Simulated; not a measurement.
# Quasiparticle gap of MoSSe/MoSSe (bilayer of trigonal-prismatic sheets), part 2 of 2

How far does one-shot GW move the PBE gap of MoSSe/MoSSe (bilayer of trigonal-prismatic sheets)?

PBE, then G0W0 on it, plane waves, PAW. Known limits of the many-body steps: not at the basis limit; coarse mesh for a sheet; no spin-orbit coupling.

So far. Step 2 (The PBE band structure): The gap is indirect, with the least direct gap 0.18 eV higher. Step 3 (The quasiparticle correction): The gap on the mesh goes from 0.87 eV to 1.34 eV, a correction of +0.47 eV. Between the two edge states, bare exchange in place of the xc potential would open the gap by 4.81 eV, and correlation takes back 4.35 eV.

### Step 3. The quasiparticle correction (continued)

Level of this step: G0W0 on PBE, plane waves, PAW; PAW set soft_1.

Limits: finite bands, cutoff and mesh; coarse mesh for a sheet; no spin-orbit coupling. v1 is the top filled band, c1 the lowest empty one. The levels before and after the correction (eV, zero at the valence-band top of each column):

```
           conduction bottom  valence top
Kohn-Sham               0.87         0.00
     G0W0               1.34         0.00
```

```
                        level  occupation  energy (eV)
Kohn-Sham                Γ v2           2       -0.624
Kohn-Sham                Γ v1           2        0.000
Kohn-Sham             Γ c1-c2           0        2.062
Kohn-Sham  (0.167 0.167 0) v2           2       -1.335
Kohn-Sham  (0.167 0.167 0) v1           2       -0.764
Kohn-Sham  (0.167 0.167 0) c1           0        0.874
Kohn-Sham  (0.167 0.167 0) c2           0        1.477
     G0W0                Γ v2           2       -0.743
     G0W0                Γ v1           2        0.000
     G0W0             Γ c1-c2           0        2.615
     G0W0  (0.167 0.167 0) v2           2       -1.578
     G0W0  (0.167 0.167 0) v1           2       -0.834
     G0W0  (0.167 0.167 0) c1           0        1.341
     G0W0  (0.167 0.167 0) c2           0        2.027
```

How the two edges are built up, in eV (the quasiparticle level is the starting level plus Σx plus Σc less Vxc):

```
 run               edge  start      Σx     Σc     Vxc     Z     QP
G0W0        valence top  -5.14  -19.21   0.77  -18.50  0.73  -5.08
G0W0  conduction bottom  -4.27  -13.61  -3.58  -17.72  0.73  -3.74
```

### Step 4. What spin-orbit coupling does to the gap

Spin-orbit coupling can split or shift the edges; a non-collinear run measures by how much.

This step: DFT, PBE with spin-orbit coupling, plane waves, PAW; PAW set soft_1.

File input.yaml:

```yaml
crystal:
  lattice:
    - [3.2141759517, 0.0, 0.0]
    - [-1.6070879759, 2.7835580264, 0.0]
    - [0.0, 0.0, 42.1]
  atoms:
    - { symbol: Mo, position: [0.3333333333, 0.6666666667, 0.4283084347] }
    - { symbol: S, position: [0.6666666667, 0.3333333333, 0.4647256237] }
    - { symbol: Se, position: [0.6666666667, 0.3333333333, 0.3877092541] }
    - { symbol: Mo, position: [0.6666666667, 0.3333333333, 0.5758482621] }
    - { symbol: S, position: [0.3333333333, 0.6666666667, 0.6122907459] }
    - { symbol: Se, position: [0.3333333333, 0.6666666667, 0.5352628189] }
  periodic: [true, true, false]
kpoints:
  mp_grid: { grid: [9, 9, 1] }
  band_path:
    path:
      - [0.0, 0.0, 0.0]
      - [0.5, 0.0, 0.0]
      - [0.3333333333, 0.3333333333, 0.0]
      - [0.1666666667, 0.1666666667, 0.0]
    npoints: 1
hamiltonian:
  xc: pbe
  pseudopotentials: { kind: paw_fr, paw: { folder: soft_1 } }
scf:
  occupations: { method: fermi_dirac, width: 0.02 }
  n_extra_bands: 12
magnetization:
  noncollinear: true
  spin_orbit: true
output:
  eigenvalues: true
  write_density: true
  write_potential: true
  elf: true
  volumetric_format: npy
```

The run is started by

```console
dft run input.yaml --threads 4 --pin off --max-ram 17510MiB --backend cpu --events-out ev --progress --plain --runs-dir out
```

Numbers of over 12 decimals in the logs are rounded to 6 here.

Output:

```text
[...]
non-collinear run that drives no moment, with spin-orbit: no starting moment large enough to seed its density (crystal.atoms[].spin), no starting occupations that ask for one, no magnetisation constraint and no magnetic field, so the semilocal B_xc is pinned to zero
Crystal: 6 atoms, lattice volume = 376.662 Å³
Basis set: ecut = 420 eV, 7473 PW (Γ)
Bands: 84, of which v1, the nominal top of the filled ones, is band 72 counted from 1 (71 counted from 0)
Symmetry: 6 space group operations + 6 with time reversal
[...]
k-points: 12 of 81 (time reversal used)
Projection manifold: j_resolved (fully-relativistic pseudo-atomic orbitals)
[...]
SCF iter   1: F=—  HF=-22664.103948 eV  |F-HF|=—  |Δ(HF+E_count)|=         —  Δρ=4.30e-2  dr2=1.09e1  dr2_m=0.00e0 (ungated)  ethr=3.10e-3  |M|=0.00e0 ∫|m|=0.00e0 μB  |m|>n=0.0e0 m-floor=0.0e0 τ_xc=0.0e0  β_m=0.30  ⟨swp⟩=12.3  Hψ=6632  notcnv=0
[...]
spin=Noncollinear: Resta preconditioning applied to the charge; magnetization (m_x, m_y, m_z) channels mix plain (no charge-response kernel on spin).
SCF iter   2: F=—  HF=-22662.062064 eV  |F-HF|=—  |Δ(HF+E_count)|=    2.04e0  Δρ=1.63e-2  dr2=1.52e0  dr2_m=0.00e0 (ungated)  ethr=3.10e-3  |M|=0.00e0 ∫|m|=0.00e0 μB  |m|>n=0.0e0 m-floor=0.0e0 τ_xc=0.0e0  β_m=0.32  ⟨swp⟩=4.0  Hψ=2191  notcnv=0  defer=74
[...]
SCF iter  14: F=-22661.668619 eV  HF=-22661.668619 eV  |F-HF|=5.43e-8  |Δ(HF+E_count)|=   2.09e-8  Δρ=2.79e-6  dr2=7.02e-8  dr2_m=0.00e0 (ungated)  ethr=1.39e-10  |M|=0.00e0 ∫|m|=0.00e0 μB  |m|>n=0.0e0 m-floor=0.0e0 τ_xc=0.0e0  ⟨swp⟩=15.7  Hψ=5480  notcnv=0
SCF 1 converged in 14 iterations: F = -22661.668619 eV  dr2 = 7.02e-8
[...]
SCF converged after 14 iterations
Magnetization: |M| = 0.0000 μB,  M = (+0.0000, +0.0000, +0.0000) μB
Absolute magnetization: 0.0000 μB (∫|m|)
  site 0: m = (+0.0000, +0.0000, +0.0000) μB, |m| = 0.0000 μB  (R = 0.99 Å)
  site 1: m = (+0.0000, +0.0000, +0.0000) μB, |m| = 0.0000 μB  (R = 0.99 Å)
  site 2: m = (+0.0000, +0.0000, +0.0000) μB, |m| = 0.0000 μB  (R = 1.04 Å)
  site 3: m = (+0.0000, +0.0000, +0.0000) μB, |m| = 0.0000 μB  (R = 0.99 Å)
  site 4: m = (+0.0000, +0.0000, +0.0000) μB, |m| = 0.0000 μB  (R = 0.99 Å)
  site 5: m = (+0.0000, +0.0000, +0.0000) μB, |m| = 0.0000 μB  (R = 1.04 Å)
Free energy (F): -22661.668619 eV
[...]
Internal energy: -22661.668619 eV  (E = F + TS)
E sigma→0 (E₀):  -22661.668619 eV
Fermi energy:    -4.705219 eV
[...]
--- Band table (eV; the first three rows and the last of 12) ---
  k-point 0: bands = [... 68 lower, -5.7596, -5.7596, -5.1286, -5.1286, -3.1286, -3.1286, -3.0432, -3.0432, ... 8 higher]
  k-point 1: bands = [... 68 lower, -5.7583, -5.7573, -5.3492, -5.3463, -3.4171, -3.4043, -3.2021, -3.1880, ... 8 higher]
  k-point 2: bands = [... 68 lower, -6.3501, -6.3384, -5.8571, -5.8401, -3.9970, -3.9660, -3.4793, -3.4720, ... 8 higher]
  k-point 11: bands = [... 68 lower, -6.0309, -5.8666, -5.3877, -5.2251, -4.2680, -4.2549, -3.6241, -3.6131, ... 8 higher]
```

The job ended after 51 s (4 threads of Intel Xeon Platinum 8375C at 2.90GHz (Ice Lake), shared host; peak memory 2.6 GiB).

This step gave:

```
gap                             : 0.8547 eV
valence top at                  : Γ
conduction bottom at            : k = (0.167, 0.167, 0.000)
least direct gap                : 0.9571 eV
cell height                     : 42.1 Å
thickness between outer atoms   : 9.455 Å
ionisation potential (top face) : 5.832 eV
electron affinity (top face)    : 4.977 eV
```

The gap stands −0.02 eV against PBE.

With spin-orbit coupling the PBE gap goes from 0.871 eV to 0.855 eV, a change of −0.016 eV, read at the same corners and edge points and on the mesh. Added to the G0W0 gap, 1.341 eV, it gives 1.325 eV.

### Step 5. Results

| Property | Result |
| --- | --- |
| PBE gap | 0.87 eV, indirect |
| G0W0 gap on the mesh | 1.34 eV, from k = Γ to k = (0.167, 0.167, 0.000) |
| with the spin-orbit change | 1.33 eV |
| GW settings | 6×6×1 mesh, 555 empty bands, screening to 75 eV, PAW set soft_1 files |
| known limits | not at the basis limit; coarse mesh for a sheet |

In words: The correction moves the gap on the mesh from 0.87 eV to 1.34 eV (+0.47 eV): the valence edge shifts by +0.06 eV and the conduction edge by +0.53 eV on the run's own scale; in a sheet such absolute shifts are far from their band limit. Z is 0.73 and 0.73 at the edges, as usual for well-defined quasiparticles. The GW step took 9 min, about 48 times the 11 s of the PBE step. The run is at finite bands, cutoff and mesh; with a second rung (260 bands and 41 eV gave 1.29 eV, 591 bands and 75 eV 1.34 eV), a line in one over the bands estimates the limit at 1.38 eV on this mesh. The mesh in the plane is coarse for a sheet; gap and any exciton binding can still move on denser ones.

[Paths, hosts, dates, memory and timing lines, banners, echoed tables and standing remarks are left out of the program output.]

[Logs are printed without paths, hosts, clocks, repeated set-up lines and the standing remarks that a program may print on its own settings, such as how far it seeks lower states.]

[Runs of the session that timed out or met a known fault of the program may be left out.]

[Cells called generated may have been cut or substituted from an entry of the Crystallography Open Database or the Materials Project.]

[Hosts, paths, dates, database ids (printed as entryN), source tags and the programs' standing remarks are cut or masked in the printed files.]
